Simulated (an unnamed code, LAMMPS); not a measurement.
# How settings change the result for glassy 69P2O5-27MgO-4Sc2O3 (mol %) (145 atoms), part 2 of 2

Aim: see how far forces, energy, pressure and gap of glassy 69P2O5-27MgO-4Sc2O3 (mol %) (145 atoms) move when the settings change, and what each change costs. A setting counts as converged where the r.m.s. difference of forces stays under 1 % of the r.m.s. force.

unnamed code; Kohn-Sham DFT, PBE, PAW (set soft_2), plane waves.

The cell: 36 P, 7 Mg, 2 Sc and 100 O. The quench rate of 25 K/ps is orders of magnitude faster than experiment. The network of bonds at the start is that of the classical potential that made the cell. Sampling is at Γ alone, for a cell whose shortest periodic width is 13 Å.

So far. Step 9 (Cutoff 350 eV): Forces differ from the reference by 7.5 meV/Å r.m.s., 0.51 % of their size, within a tolerance of 1 %; the energy by +60 meV/atom, the pressure by -0.093 GPa and the gap by -0.0057 eV. Step 10 (With basis.ecutrho_ratio = 12): Forces differ from the reference by 0.003 meV/Å r.m.s., 2.0e-4 % of their size.

## Step 12: The reference in detail

The comparisons rest on this run, so its electronic structure is set out here.

Neighbours are counted within 2.11 Å (O-P), 2.48 Å (O-Mg), 2.76 Å (O-Sc).

Length of the force by element and coordination:

| element | coordination | atoms | mean length of the force (eV/Å) | spread | least | most |
| --- | --- | --- | --- | --- | --- | --- |
| Mg | all | 7 | 1.23 | 0.522 | 0.428 | 1.98 |
| Mg | 4 | 6 | 1.11 | 0.457 | 0.428 | 1.69 |
| Mg | 5 | 1 | 1.98 | 0 | 1.98 | 1.98 |
| O | all | 100 | 1.80 | 0.947 | 0.171 | 4.75 |
| O | 1 | 17 | 1.44 | 0.809 | 0.235 | 2.96 |
| O | 2 | 78 | 1.85 | 0.959 | 0.171 | 4.75 |
| O | 3 | 5 | 2.33 | 0.762 | 1.40 | 3.46 |
| P | all | 36 | 3.62 | 1.28 | 1.07 | 6.30 |
| P | 4 | 32 | 3.59 | 1.31 | 1.07 | 6.30 |
| P | 5 | 4 | 3.84 | 0.930 | 2.88 | 5.37 |
| Sc | all | 2 | 1.98 | 0.359 | 1.62 | 2.34 |
| Sc | 5 | 1 | 1.62 | 0 | 1.62 | 1.62 |
| Sc | 6 | 1 | 2.34 | 0 | 2.34 | 2.34 |

Löwdin charges by element and coordination (they lack the spilled electrons, 0.100 e an atom on average):

```
element  coordination  atoms  mean charge (e)  spread   least    most
     Mg           all      7             1.65  0.0091    1.64    1.66
     Mg             4      6             1.65  0.0089    1.64    1.66
     Mg             5      1             1.64       0    1.64    1.64
      O           all    100           -0.804  0.0901   -1.06  -0.677
      O             1     17           -0.856   0.044  -0.915  -0.767
      O             2     78           -0.786  0.0888  -0.986  -0.677
      O             3      5           -0.909  0.0843   -1.06  -0.816
      P           all     36             2.24  0.0434    2.16    2.33
      P             4     32             2.24  0.0412    2.17    2.33
      P             5      4             2.19  0.0271    2.16    2.23
     Sc           all      2             1.39  0.0411    1.34    1.43
     Sc             5      1             1.43       0    1.43    1.43
     Sc             6      1             1.34       0    1.34    1.34
```

Density of states as counts of states in windows of 1 eV (from the Fermi level), total and the larger projections:

```csv
from (eV),to (eV),total,O p,P p,O s
-14,-13,14.1,8.6,2.3,1.5
-13,-12,19.5,12.5,3.8,1.5
-12,-11,18.7,12.6,4.2,0.9
-11,-10,16.0,11.0,3.9,0.4
-10,-9,8.2,5.6,1.6,0.6
-9,-8,24.5,17.9,2.6,2.4
-8,-7,44.3,35.0,3.7,3.3
-7,-6,68.8,56.4,4.9,4.6
-6,-5,71.6,62.1,3.7,3.1
-5,-4,74.5,66.1,3.1,2.6
-4,-3,76.3,69.4,2.5,1.9
-3,-2,67.2,62.4,2.0,0.9
-2,-1,53.2,50.1,1.5,0.4
-1,0,26.1,24.8,0.6,0.1
0,1,1.5,0.9,0.1,0.2
1,2,2.9,0.4,0.6,0.6
2,3,17.0,1.9,1.9,1.6
3,4,20.6,2.7,3.8,2.5
4,5,24.5,3.4,7.1,3.2
```

With fixed occupations the program's Fermi level is the highest filled level; weight inside the gap is the broadening of levels at its edges.

Between -26 and -14 eV lie 216 more states.

The stored curve holds about 800 of the 872 electrons; the rest, give or take the few that broadening carries across the Fermi level, lie in deeper levels below its range.

The levels nearest the highest filled one (over half full), pooled over k-points and spins:

```
level less the highest filled one (eV)  occupation
                                -0.576           2
                                -0.425           2
                                -0.341           2
                                -0.236           2
                                -0.148           2
                                     0           2
                                  1.08           0
                                  1.99           0
                                  2.15           0
                                  2.42           0
                                  2.58           0
                                  2.66           0
```

Electrostatic potential energy in the ac plane at fractional y = 0.039, with atoms of P and Sc and O within 0.2 Å of it. With pseudopotentials it is smooth inside the atoms' cores, unlike the true potential.

Ten even steps from '0' (-44 eV) to '9' (11 eV), each cell a mean:
```
99997432247888899988999999987887788
99998754353137778766999999854531147
89999987761015556778999999987500017
99999999997667556899999999999731258
99999999999988778899999999999973259
99999999999999888999999999999972038
99999999999999988999999999999997679
99999999999999888899999999999999999
88767899999998756789999999988778899
65102689999998424799999999874114654
12000589999999767999999999850001300
46435789999999999999999999862003532
88887889999999999999999999731367888
99999899999999999999999999610389999
99999999899999999999999988766899999
99999999999999999999999864457899999
99999999999999999999998730004799999
99999999988788999999998740014799999
99999999874236899999999875457898899
99999999861004789999999988888999999
99999999874236889999999999999999999
99999999887778899999999999999999999
99999998888899999999999999999999999
99998776678899999999999999999999999
```
Columns run along a (12.6 Å; values clipped at the 3rd and 97th percentile), rows up along c (12.6 Å). Atoms in or near the plane, at fractional coordinates: P at (0.85, 0.55), P at (0.90, 0.89), Sc at (0.75, 0.29), O at (0.92, 0.77), O at (0.97, 0.55), O at (0.32, 0.90), O at (0.80, 0.44).

Valence density in the ac plane at fractional y = 0.039, with atoms of P and Sc and O within 0.2 Å of it. It is the smooth field of the valence electrons, not physical close to the nuclei.

Ten steps, logarithmic in the rise over the least value, from '0' (0.0 e/Å³) to '9' (6.7 e/Å³), each cell a mean:
```
21236776545542112444310002466543333
32124665568985334566420012577654444
21111233468986444555310002355542344
20000011235665433332100000123455653
20000000012222333210000000001358875
20000000000012343210000000001369985
10000000000001333210000000000246763
11111100000012333210000000001122221
22333321000024565421000000122322222
65445532100125787531100000134444567
86445532000024665321000001244235799
75444431000011232110000001356545688
32245532100000000111000013688753334
00124432100000000111000013699852100
00112211100000000000000012466531000
01222111111000000000000136764210000
12332111233210000000001379996212211
11222111333321100000011369986334432
11111001234543211001233335653245542
00000001245554322101234321100123321
00000001245544321100123210000001100
00000012344432100000011000000000000
00012223444321000000000000000000000
10134655443210000111100000122211111
```
Columns run along a (12.6 Å), rows up along c (12.6 Å). Atoms in or near the plane, at fractional coordinates: P at (0.85, 0.55), P at (0.90, 0.89), Sc at (0.75, 0.29), O at (0.92, 0.77), O at (0.97, 0.55), O at (0.32, 0.90), O at (0.80, 0.44).

Mean Löwdin charges: Mg +1.65, O -0.80, P +2.24, Sc +1.39 e (they miss 1.7 % of the electrons, so they add up to more than the cell's charge).

## Step 13: Structure statistics

These statistics describe the geometry on which the runs were made.

Density 2.50 g/cm³, 13.63 Å³ an atom.

Pair distribution functions g(r), in bins of 0.2 Å:

```csv
r (Å),total,O-O,O-P,O-Mg,O-Sc,P-P,P-Mg
1.40,0.86,0.00,2.51,0.00,0.00,0.00,0.00
1.60,3.64,0.00,10.62,0.00,0.00,0.00,0.00
1.80,0.10,0.00,0.28,0.00,0.00,0.00,0.00
2.00,0.49,0.00,0.00,5.75,5.62,0.00,0.00
2.20,0.26,0.22,0.00,1.45,3.25,0.00,0.00
2.40,1.50,3.09,0.00,0.42,0.00,0.00,0.00
2.60,1.06,2.14,0.03,0.33,0.59,0.00,0.00
2.80,0.51,0.96,0.08,0.14,0.00,0.00,0.38
3.00,0.62,0.80,0.17,0.00,0.44,2.48,0.34
3.20,0.88,0.91,0.40,0.45,0.37,3.51,2.16
3.40,0.80,0.60,0.98,0.57,0.34,0.00,4.05
3.60,1.01,0.82,1.42,0.94,0.91,0.00,1.46
3.80,1.05,0.76,1.67,1.01,0.53,0.34,0.43
4.00,1.29,0.88,2.10,1.67,0.96,0.37,0.00
4.20,1.03,0.85,1.14,1.73,1.78,1.24,0.70
4.40,1.17,1.00,1.10,1.92,2.84,1.38,1.78
4.60,1.04,1.21,0.76,0.96,0.74,1.50,1.32
4.80,1.14,1.33,0.89,1.07,0.87,1.26,1.22
5.00,1.11,1.31,0.82,1.03,0.78,1.59,0.62
5.20,1.00,1.07,0.78,0.92,1.01,1.21,1.95
5.40,0.93,0.96,0.85,0.70,0.81,1.08,1.61
5.60,0.96,0.90,1.06,1.04,0.76,0.89,0.69
5.80,1.03,1.04,1.08,0.64,0.58,0.90,1.57
6.00,0.94,0.89,1.11,0.78,0.99,0.68,0.53
6.20,0.94,0.86,1.06,1.06,1.02,0.66,0.81
```

Bonds by pair of elements; cutoffs follow the first minimum of g(r), held within bounds set by covalent radii, and pairs that aren't listed don't count as bonded:

```csv
pair A-B,cutoff (Å),bonds,mean length (Å),spread (Å),shortest (Å),B about A,A about B
O-P,2.11,148,1.55,0.062,1.45,1.48,4.11
O-Mg,2.48,29,2.07,0.095,1.95,0.29,4.14
O-Sc,2.76,11,2.15,0.156,1.97,0.11,5.5
```

How many atoms have how many bonded neighbours:

```csv
element,mean,1,2,3,4,5,6
Mg,4.14,0,0,0,6,1,0
O,1.88,17,78,5,0,0,0
P,4.11,0,0,0,32,4,0
Sc,5.5,0,0,0,0,1,1
```

Oxygen atoms by the number of network formers (Si, P, Ge, B, Al, As, Ga) bound to them:

```csv
network formers bound to O,O atoms,per cent
0,0,0
1,52,52
2,48,48
```

Network units: each former by its oxygen neighbours and how many of them bridge to another former:

```csv
former,O neighbours,bridging O,atoms
P,4,1,2
P,4,2,14
P,4,3,15
P,4,4,1
P,5,4,3
P,5,5,1
```

Rings of the network by King's shortest-path rule, up to 12 atoms, one path for each pair of neighbours; H, halogens, alkali and alkaline-earth atoms are left out, and the last column divides by all other atoms, bonded or not:

| ring size (atoms) | rings | per network atom |
| --- | --- | --- |
| 6 | 1 | 0.007 |
| 8 | 3 | 0.022 |
| 10 | 5 | 0.036 |
| 12 | 3 | 0.022 |

First main peaks of g(r), for some of the pairs, lie near 2.5 Å (O-O), 1.6 Å (O-P), 2.0 Å (O-Mg), 2.1 Å (O-Sc), 3.1 Å (P-P) and 3.4 Å (P-Mg). With the cutoffs above, 86 % of Mg atoms have 4, 78 % of O atoms have 2, 89 % of P atoms have 4 and 50 % of Sc atoms have 5 and as many 6 bonded neighbours. Counting bonds to P alone, not to Sc, 48 % of the oxygens join two of these atoms and 52 % one. The commonest P unit has 4 oxygens, 3 of them shared with other formers (15 of 36 atoms). Rings of 10 atoms are the most common (42 % of those counted); sizes run from 6 to 12, where the search stops.

Local excerpt of 9 atoms (numbers count through the whole input) about O101, which has 1 bonded neighbour where the commonest count for O is 2; x, y, z are measured from there.

| atom | x | y | z | distance (Å) | bonds | Löwdin charge (e) | Fx | Fy | Fz (eV/Å) |
| --- | --- | --- | --- | --- | --- | --- | --- | --- | --- |
| O101 | 0.00 | 0.00 | 0.00 | 0.00 | 1 | -0.85 | 0.45 | 0.11 | 0.35 |
| P19 | -0.95 | -1.09 | 0.28 | 1.47 | 4 | 2.25 | 1.48 | 1.74 | -2.67 |
| O139 | -1.93 | -1.12 | -0.98 | 2.44 | 2 | -0.76 | -1.49 | -0.66 | -0.58 |
| O122 | -1.82 | -0.85 | 1.46 | 2.49 | 2 | -0.76 | 0.91 | 0.18 | 0.83 |
| O142 | -0.21 | -2.44 | 0.57 | 2.51 | 2 | -0.75 | -0.83 | 0.04 | -0.62 |
| O106 | 2.09 | 1.32 | -0.73 | 2.58 | 2 | -0.70 | 1.25 | -2.34 | 3.32 |
| P15 | 1.45 | 1.53 | -2.10 | 2.97 | 4 | 2.28 | -2.90 | -0.52 | -2.56 |
| O71 | 1.98 | 1.18 | 1.93 | 3.01 | 2 | -0.68 | 0.17 | 0.65 | -1.27 |
| O114 | 0.79 | 0.46 | -2.93 | 3.07 | 2 | -0.85 | 0.83 | 0.37 | 0.96 |

The column of bonds counts only the pairs O-P within 2.11 Å, O-Mg within 2.48 Å, O-Sc within 2.76 Å; other neighbours, such as metal atoms beside each other in a compound, aren't counted, and periodic images can show an atom twice.

## Step 14: Results

| Quantity | Value |
| --- | --- |
| free energy per atom | -701.5502 eV/atom |
| pressure | 1.144 GPa |
| r.m.s. force component | 1.489 eV/Å |
| gap (highest filled to lowest empty level) | 1.076 eV |
| wall time of the 8 DFT runs | 4.5 min |

In words: No finished run tests a higher cutoff or a denser k-mesh on its own, so convergence there is open. Of the numerical variants, basis.ecutrho_ratio = 12 (2.0e-4 %), support functions medium (0.058 %), support functions low (0.071 %) and cutoff 350 eV (0.51 %) stay within 1 % of the reference; cutoff 300 eV (3.5 %) lies over 1 %. Among the changes of functional, dispersion, potentials or spin set against this reference, r2SCAN+rVV10 (500 eV) moves the forces most, by 220 meV/Å r.m.s. (15 %). At 145 atoms the fastest of the runs at a preset level, support functions low, takes roughly 4.4 times the time of plane waves (whose run also made extra analyses, so the like-for-like ratio is larger), in 13 SCF cycles against 11. Differences between support functions and plane waves include what basis error the plane-wave run still has.

The highest filled and lowest empty levels differ by 1.08 eV (at Γ alone); a semilocal functional tends to put such gaps too low. In a disordered cell it changes from sample to sample, and tail or defect levels can set it. With the cutoffs above, 86 % of Mg atoms have 4, 78 % of O atoms have 2, 89 % of P atoms have 4 and 50 % of Sc atoms have 5 and as many 6 bonded neighbours.

Caveats: The force components of 1.5 eV/Å r.m.s. reflect the temperature of the frame as well as the gap between the generating potential and DFT. The pressure of a single frame lacks the kinetic term.

Wall times in the study that this comes from, which may hold more runs than are used here (Mg7Sc2P36O100, 145 atoms), on shared hosts:

| program | run | level | k-mesh | cutoff | hardware | runs | wall time |
| --- | --- | --- | --- | --- | --- | --- | --- |
| unnamed code | SCF and DOS | PBE | 1×1×1 | 420 eV | 8 threads of AMD EPYC 9R45 (Zen 5) | 2 | 12 to 14 s each |
| unnamed code | SCF and DOS | PBE, medium-accuracy support functions | 1×1×1 | 464 eV | 8 threads of AMD EPYC 9R45 (Zen 5) | 1 | 56 s |
| unnamed code | SCF and DOS | PBE | 1×1×1 | 930 eV | 8 threads of AMD EPYC 9R45 (Zen 5) | 1 | 49 s |
| unnamed code | SCF and DOS | PBE, low-accuracy support functions | 1×1×1 | 420 eV | 8 threads of AMD EPYC 9R45 (Zen 5) | 1 | 50 s |
| unnamed code | SCF and DOS | r2SCAN+rVV10 | 1×1×1 | 500 eV | 8 threads of AMD EPYC 9R45 (Zen 5) | 1 | 75 s |
| unnamed code | SCF and DOS (altered settings) | PBE | 1×1×1 | 300 eV | 8 threads of AMD EPYC 9R45 (Zen 5) | 1 | 7.4 s |
| unnamed code | SCF and DOS | PBE | 1×1×1 | 350 eV | 8 threads of AMD EPYC 9R45 (Zen 5) | 1 | 9.3 s |

[Logs are printed without paths, hosts, clocks, repeated set-up lines and the standing remarks that a program may print on its own settings, such as how far it seeks lower states.]

[Hosts, paths, dates, database ids (printed as entryN), source tags and the programs' standing remarks are cut or masked in the printed files.]
